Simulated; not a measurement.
# A breaking trace: apex to apex contact, between Al (111) faces with pyramids, part 3 of 8

Aim: conductance and force as the electrodes are drawn apart.

DFT PBE, plane waves, PAW; relaxation of a junction, electrodes held but for their tips (the session's first sound run).

So far, conductance of the junction (G₀): step 3 (transmission, displacement 0 Å) 0.969.

### Step 4. Relaxation of the scattering region, displacement 0.3 Å

This step: DFT PBE, plane waves, PAW; relaxation of a junction, electrodes held but for their tips.

The electrodes are moved to a displacement of 0.3 Å, starting from the last relaxed geometry, with the added length put in thirds behind each tip atom and into one gap between the tips; the free atoms then relax.

The cell differs from the one that the last finished run ended in (c 23.237 → 23.537 Å).

input.yaml

```yaml
crystal:
  lattice:
    - [8.570134188, 0.0, 0.0]
    - [4.285067094, 7.4219539206, 0.0]
    - [0.0, 0.0, 23.5369467319]
  atoms:
    - { symbol: Al, position: [0.722222222, 0.722222222, 0.0] }
    - { symbol: Al, position: [0.722222222, 0.055555556, 0.0] }
    - { symbol: Al, position: [0.722222222, 0.388888889, 0.0] }
    - { symbol: Al, position: [0.055555556, 0.722222222, 0.0] }
    - { symbol: Al, position: [0.055555556, 0.055555556, 0.0] }
    - { symbol: Al, position: [0.055555556, 0.388888889, 0.0] }
    - { symbol: Al, position: [0.388888889, 0.722222222, 0.0] }
    - { symbol: Al, position: [0.388888889, 0.055555556, 0.0] }
    - { symbol: Al, position: [0.388888889, 0.388888889, 0.0] }
    - { symbol: Al, position: [0.833333333, 0.833333333, 0.099099306] }
    - { symbol: Al, position: [0.833333333, 0.166666667, 0.099099306] }
    - { symbol: Al, position: [0.833333333, 0.5, 0.099099306] }
    - { symbol: Al, position: [0.166666667, 0.833333333, 0.099099306] }
    - { symbol: Al, position: [0.166666667, 0.166666667, 0.099099306] }
    - { symbol: Al, position: [0.166666667, 0.5, 0.099099306] }
    - { symbol: Al, position: [0.5, 0.833333333, 0.099099306] }
    - { symbol: Al, position: [0.5, 0.166666667, 0.099099306] }
    - { symbol: Al, position: [0.5, 0.5, 0.099099306] }
    - { symbol: Al, position: [0.944444444, 0.944444444, 0.198198612] }
    - { symbol: Al, position: [0.944444444, 0.277777778, 0.198198612] }
    - { symbol: Al, position: [0.944444444, 0.611111111, 0.198198612] }
    - { symbol: Al, position: [0.277777778, 0.944444444, 0.198198612] }
    - { symbol: Al, position: [0.277777778, 0.277777778, 0.198198612] }
    - { symbol: Al, position: [0.277777778, 0.611111111, 0.198198612] }
    - { symbol: Al, position: [0.611111111, 0.944444444, 0.198198612] }
    - { symbol: Al, position: [0.611111111, 0.277777778, 0.198198612] }
    - { symbol: Al, position: [0.611111111, 0.611111111, 0.198198612] }
    - { symbol: Al, position: [0.388501067, 0.388501067, 0.290724972] }
    - { symbol: Al, position: [0.722997866, 0.388501067, 0.290724972] }
    - { symbol: Al, position: [0.388501067, 0.722997866, 0.290724972] }
    - { symbol: Al, position: [0.5, 0.5, 0.385285749] }
    - { symbol: Al, position: [0.5, 0.5, 0.515614945] }
    - { symbol: Al, position: [0.611498933, 0.611498933, 0.610175722] }
    - { symbol: Al, position: [0.277002134, 0.611498933, 0.610175722] }
    - { symbol: Al, position: [0.611498933, 0.277002134, 0.610175722] }
    - { symbol: Al, position: [0.388888889, 0.388888889, 0.702702082] }
    - { symbol: Al, position: [0.388888889, 0.722222222, 0.702702082] }
    - { symbol: Al, position: [0.388888889, 0.055555556, 0.702702082] }
    - { symbol: Al, position: [0.722222222, 0.388888889, 0.702702082] }
    - { symbol: Al, position: [0.722222222, 0.722222222, 0.702702082] }
    - { symbol: Al, position: [0.722222222, 0.055555556, 0.702702082] }
    - { symbol: Al, position: [0.055555556, 0.388888889, 0.702702082] }
    - { symbol: Al, position: [0.055555556, 0.722222222, 0.702702082] }
    - { symbol: Al, position: [0.055555556, 0.055555556, 0.702702082] }
    - { symbol: Al, position: [0.5, 0.5, 0.801801388] }
    - { symbol: Al, position: [0.5, 0.833333333, 0.801801388] }
    - { symbol: Al, position: [0.5, 0.166666667, 0.801801388] }
    - { symbol: Al, position: [0.833333333, 0.5, 0.801801388] }
    - { symbol: Al, position: [0.833333333, 0.833333333, 0.801801388] }
    - { symbol: Al, position: [0.833333333, 0.166666667, 0.801801388] }
    - { symbol: Al, position: [0.166666667, 0.5, 0.801801388] }
    - { symbol: Al, position: [0.166666667, 0.833333333, 0.801801388] }
    - { symbol: Al, position: [0.166666667, 0.166666667, 0.801801388] }
    - { symbol: Al, position: [0.611111111, 0.611111111, 0.900900694] }
    - { symbol: Al, position: [0.611111111, 0.944444444, 0.900900694] }
    - { symbol: Al, position: [0.611111111, 0.277777778, 0.900900694] }
    - { symbol: Al, position: [0.944444444, 0.611111111, 0.900900694] }
    - { symbol: Al, position: [0.944444444, 0.944444444, 0.900900694] }
    - { symbol: Al, position: [0.944444444, 0.277777778, 0.900900694] }
    - { symbol: Al, position: [0.277777778, 0.611111111, 0.900900694] }
    - { symbol: Al, position: [0.277777778, 0.944444444, 0.900900694] }
    - { symbol: Al, position: [0.277777778, 0.277777778, 0.900900694] }
kpoints:
  mp_grid: { grid: [2, 2, 1] }
scf:
  occupations: { method: fermi_dirac, width: 0.1 }
hamiltonian:
  xc: pbe
relax:
  constraints:
    - { sites: [0, 1, 2, 3, 4, 5, 6, 7, 8, 9, 10, 11, 12, 13, 14, 15, 16, 17, 18, 19, 20, 21, 22, 23, 24, 25, 26, 35, 36, 37, 38, 39, 40, 41, 42, 43, 44, 45, 46, 47, 48, 49, 50, 51, 52, 53, 54, 55, 56, 57, 58, 59, 60, 61] }
  f_tol: 0.05
  max_steps: 45
```

Launch:

```
dft run input.yaml --threads 16 --pin off --max-ram 61440MiB --backend cuda --events-out ev --progress --plain --runs-dir out --max-vram 78GiB
```

Numbers of over 12 decimals in the logs are rounded to 6 here.

What it wrote:

```text
[...]
Crystal: 62 atoms, lattice volume = 1497.118 Å³
Basis set: ecut = 420 eV, 29305 PW (Γ), exchange–correlation on 120×120×320 points (8 copies of the dense FFT grid, shifted against one another)
Bands: 155, of which v1, the nominal top of the filled ones, is band 93 counted from 1 (92 counted from 0)
Symmetry: 12 space group operations
[...]
k-points: 2 of 4
[...]
- { symbol: Al, position: [0.722222, 0.388889, 0.0] }
    - { symbol: Al, position: [0.055556, 0.722222, 0.0] }
    - { symbol: Al, position: [0.055556, 0.055556, 0.0] }
    - { symbol: Al, position: [0.055556, 0.388889, 0.0] }
    - { symbol: Al, position: [0.388889, 0.722222, 0.0] }
    - { symbol: Al, position: [0.388889, 0.055556, 0.0] }
[...]
- { symbol: Al, position: [0.944444, 0.277778, 0.900900694] }
    - { symbol: Al, position: [0.277777778, 0.611111, 0.900900694] }
    - { symbol: Al, position: [0.277778, 0.944444, 0.900900694] }
    - { symbol: Al, position: [0.277778, 0.277778, 0.900900694] }
[key lines of the parts left out:]
SCF converged after 5 iterations
```

It took 1.9 s on 1 × NVIDIA GB200 with 16 threads of Arm Neoverse V2, shared host; peak memory 1.3 GiB; 4.3 s of CPU time.

Relaxation path:

```
step  energy less that of the first step (eV)  largest force component (eV/Å)
   1                                   0.0000                          0.4243
   2                                  -0.0362                          0.0711
   3                                  -0.0385                          0.0080
```

The run keeps the 12 symmetry operations that it works with, so distortions that break them were not tested.

The atoms that moved most (Å):

```
atom      dx      dy      dz  length
Al31   0.000   0.000  -0.089   0.089
Al32   0.000   0.000   0.089   0.089
Al28  -0.004  -0.002   0.005   0.006
Al29   0.004  -0.002   0.005   0.006
Al33   0.004   0.002  -0.005   0.006
Al30   0.000   0.004   0.005   0.006
Al35   0.000  -0.004  -0.005   0.006
Al34  -0.004   0.002  -0.005   0.006
```

By hand: the energy changes by +0.2563 eV over 0.30 Å, a mean force of 0.854 eV/Å × 1.602 = 1.37 nN, on the relaxations' thin mesh.

The largest force component on a free atom ends at 0.008 eV/Å, under the limit of 0.05. The apex atoms end 3.25 Å apart.

### Step 5. Transmission between the leads, displacement 0.3 Å

This step: DFT PBE, plane waves, PAW; transmission of a junction between electrodes.

The transmission is computed for this geometry in the same way.

input.yaml

```yaml
crystal:
  lattice:
    - [8.570134188, 0.0, 0.0]
    - [4.285067094, 7.4219539206, 0.0]
    - [0.0, 0.0, 23.5369467319]
  atoms:
    - { symbol: Al, position: [0.722222222, 0.722222222, 0.0] }
    - { symbol: Al, position: [0.722222222, 0.055555556, 0.0] }
    - { symbol: Al, position: [0.722222222, 0.388888889, 0.0] }
    - { symbol: Al, position: [0.055555556, 0.722222222, 0.0] }
    - { symbol: Al, position: [0.0555555557, 0.0555555557, 0.0] }
    - { symbol: Al, position: [0.0555555557, 0.3888888887, 0.0] }
    - { symbol: Al, position: [0.388888889, 0.722222222, 0.0] }
    - { symbol: Al, position: [0.3888888887, 0.0555555557, 0.0] }
    - { symbol: Al, position: [0.388888889, 0.388888889, 0.0] }
    - { symbol: Al, position: [0.8333333333, 0.8333333333, 0.099099306] }
    - { symbol: Al, position: [0.833333333, 0.166666667, 0.099099306] }
    - { symbol: Al, position: [0.833333333, 0.5, 0.099099306] }
    - { symbol: Al, position: [0.166666667, 0.833333333, 0.099099306] }
    - { symbol: Al, position: [0.1666666667, 0.1666666667, 0.099099306] }
    - { symbol: Al, position: [0.166666667, 0.5, 0.099099306] }
    - { symbol: Al, position: [0.5, 0.833333333, 0.099099306] }
    - { symbol: Al, position: [0.5, 0.166666667, 0.099099306] }
    - { symbol: Al, position: [0.5, 0.5, 0.099099306] }
    - { symbol: Al, position: [0.9444444443, 0.9444444443, 0.198198612] }
    - { symbol: Al, position: [0.944444444, 0.277777778, 0.198198612] }
    - { symbol: Al, position: [0.9444444443, 0.6111111113, 0.198198612] }
    - { symbol: Al, position: [0.277777778, 0.944444444, 0.198198612] }
    - { symbol: Al, position: [0.277777778, 0.277777778, 0.198198612] }
    - { symbol: Al, position: [0.277777778, 0.611111111, 0.198198612] }
    - { symbol: Al, position: [0.6111111113, 0.9444444443, 0.198198612] }
    - { symbol: Al, position: [0.611111111, 0.277777778, 0.198198612] }
    - { symbol: Al, position: [0.611111111, 0.611111111, 0.198198612] }
    - { symbol: Al, position: [0.3882252823, 0.3882252823, 0.2909172411] }
    - { symbol: Al, position: [0.7235494353, 0.3882252823, 0.2909172411] }
    - { symbol: Al, position: [0.3882252823, 0.7235494353, 0.2909172411] }
    - { symbol: Al, position: [0.5, 0.5, 0.3814892077] }
    - { symbol: Al, position: [0.5, 0.5, 0.5194114863] }
    - { symbol: Al, position: [0.6117747177, 0.6117747177, 0.6099834529] }
    - { symbol: Al, position: [0.2764505647, 0.6117747177, 0.6099834529] }
    - { symbol: Al, position: [0.6117747177, 0.2764505647, 0.6099834529] }
    - { symbol: Al, position: [0.388888889, 0.388888889, 0.702702082] }
    - { symbol: Al, position: [0.388888889, 0.722222222, 0.702702082] }
    - { symbol: Al, position: [0.3888888887, 0.0555555557, 0.702702082] }
    - { symbol: Al, position: [0.722222222, 0.388888889, 0.702702082] }
    - { symbol: Al, position: [0.722222222, 0.722222222, 0.702702082] }
    - { symbol: Al, position: [0.722222222, 0.055555556, 0.702702082] }
    - { symbol: Al, position: [0.0555555557, 0.3888888887, 0.702702082] }
    - { symbol: Al, position: [0.055555556, 0.722222222, 0.702702082] }
    - { symbol: Al, position: [0.0555555557, 0.0555555557, 0.702702082] }
    - { symbol: Al, position: [0.5, 0.5, 0.801801388] }
    - { symbol: Al, position: [0.5, 0.833333333, 0.801801388] }
    - { symbol: Al, position: [0.5, 0.166666667, 0.801801388] }
    - { symbol: Al, position: [0.833333333, 0.5, 0.801801388] }
    - { symbol: Al, position: [0.8333333333, 0.8333333333, 0.801801388] }
    - { symbol: Al, position: [0.833333333, 0.166666667, 0.801801388] }
    - { symbol: Al, position: [0.166666667, 0.5, 0.801801388] }
    - { symbol: Al, position: [0.166666667, 0.833333333, 0.801801388] }
    - { symbol: Al, position: [0.1666666667, 0.1666666667, 0.801801388] }
    - { symbol: Al, position: [0.611111111, 0.611111111, 0.900900694] }
    - { symbol: Al, position: [0.6111111113, 0.9444444443, 0.900900694] }
    - { symbol: Al, position: [0.611111111, 0.277777778, 0.900900694] }
    - { symbol: Al, position: [0.9444444443, 0.6111111113, 0.900900694] }
    - { symbol: Al, position: [0.9444444443, 0.9444444443, 0.900900694] }
    - { symbol: Al, position: [0.944444444, 0.277777778, 0.900900694] }
    - { symbol: Al, position: [0.277777778, 0.611111111, 0.900900694] }
    - { symbol: Al, position: [0.277777778, 0.944444444, 0.900900694] }
    - { symbol: Al, position: [0.277777778, 0.277777778, 0.900900694] }
kpoints:
  mp_grid: { grid: [4, 4, 1] }
scf:
  occupations: { method: fermi_dirac, width: 0.1 }
hamiltonian:
  xc: pbe
output:
  transmission:
    leads: [[53, 0]]
    e_range: [-0.42, 0.42]
    de: 0.035
    kmesh: [4, 4]
  write_potential: true
  write_density: true
  volumetric_format: npy
```

What it wrote:

```text
[...]
Crystal: 62 atoms, lattice volume = 1497.118 Å³
Basis set: ecut = 420 eV, 29305 PW (Γ)
Bands: 155, of which v1, the nominal top of the filled ones, is band 93 counted from 1 (92 counted from 0)
Symmetry: 12 space group operations
[...]
k-points: 4 of 16
[...]
SCF iter   1: F=—  HF=-33315.380374 eV  |F-HF|=—  |Δ(HF+E_count)|=         —  Δρ=2.17e-3  dr2=1.23e0  ethr=1.77e-3  ⟨swp⟩=9.0  Hψ=3711  notcnv=0  defer=13
[...]
SCF iter   7: F=-33315.317017 eV  HF=-33315.317017 eV  |F-HF|=7.52e-9  |Δ(HF+E_count)|=   1.57e-7  Δρ=8.71e-7  dr2=2.02e-8  ethr=5.38e-11  ⟨swp⟩=23.8  Hψ=2980  notcnv=0
SCF 1 converged in 7 iterations: F = -33315.317017 eV  dr2 = 2.02e-8
[...]
transmission: 16 of 120 steps passed
transmission: 30 of 120 steps passed
[...]
transmission: 120 of 120 steps passed
[...]
SCF converged after 7 iterations
[...]
--- Transmission ---
  basis      : 559 plane waves across, 30 finite elements along
  points     : 4, standing for a mesh of 4 x 4
  on the GPU : 4 of these points
[...]
filled         : 15.4 meV over the level at which it is neutral
    channels       : 1.206250e1 a spin
[...]
junction   : crystal 0 to crystal 0, -0.47 to 20.74 Å
    transmission   : 1.024259e0 a spin
[...]
resistance     : 7.2835e-3 Ω µm² beyond half of each lead's own
```

The job ended after 42 s (1 × NVIDIA GB200 with 16 threads; peak memory 4.5 GiB; 5.4 min of CPU time).

Numbers from this step:

```yaml
energy_at_zero_smearing: -33314.8831 eV
transmission_at_the_energy_nearest_the_fermi_level_one_spin: 1.024
step_of_the_lead_s_hamiltonian: 42.4 meV
conductance_of_the_junction: 1.030 G₀
channels_of_the_bulk_lead_one_spin_mean_over_the_mesh: 12.06
```

Transmission, one spin against energy, zero at the Fermi level:

```
energy (eV)  transmission, one spin
     -0.420                   0.991
     -0.385                   0.999
     -0.350                    1.00
     -0.315                    1.01
     -0.280                    1.01
     -0.245                    1.02
     -0.210                    1.04
     -0.175                    1.04
     -0.140                    1.06
     -0.105                    1.11
     -0.070                    1.03
     -0.035                    1.01
      0.000                    1.02
      0.035                    1.04
      0.070                    1.05
      0.105                    1.06
      0.140                    1.07
      0.175                    1.07
      0.210                    1.08
      0.245                    1.09
      0.280                    1.09
      0.315                    1.10
      0.350                    1.09
      0.385                    1.08
      0.420                    1.08
```

The conductance is 1.03 G₀. The conductance is 1.1 times that of the last run that gave one. The lead's Hamiltonian steps by 42.4 meV, which the program calls too much for a lead. The largest term of the program's error estimate is 413 %, from the steps of its leads' Hamiltonians or their offsets.

(Part 3 of 8 ends here.)

[Logs are printed without paths, hosts, clocks, repeated set-up lines and the standing remarks that a program may print on its own settings, such as how far it seeks lower states.]

[Hosts, paths, dates, database ids (printed as entryN), source tags and the programs' standing remarks are cut or masked in the printed files.]
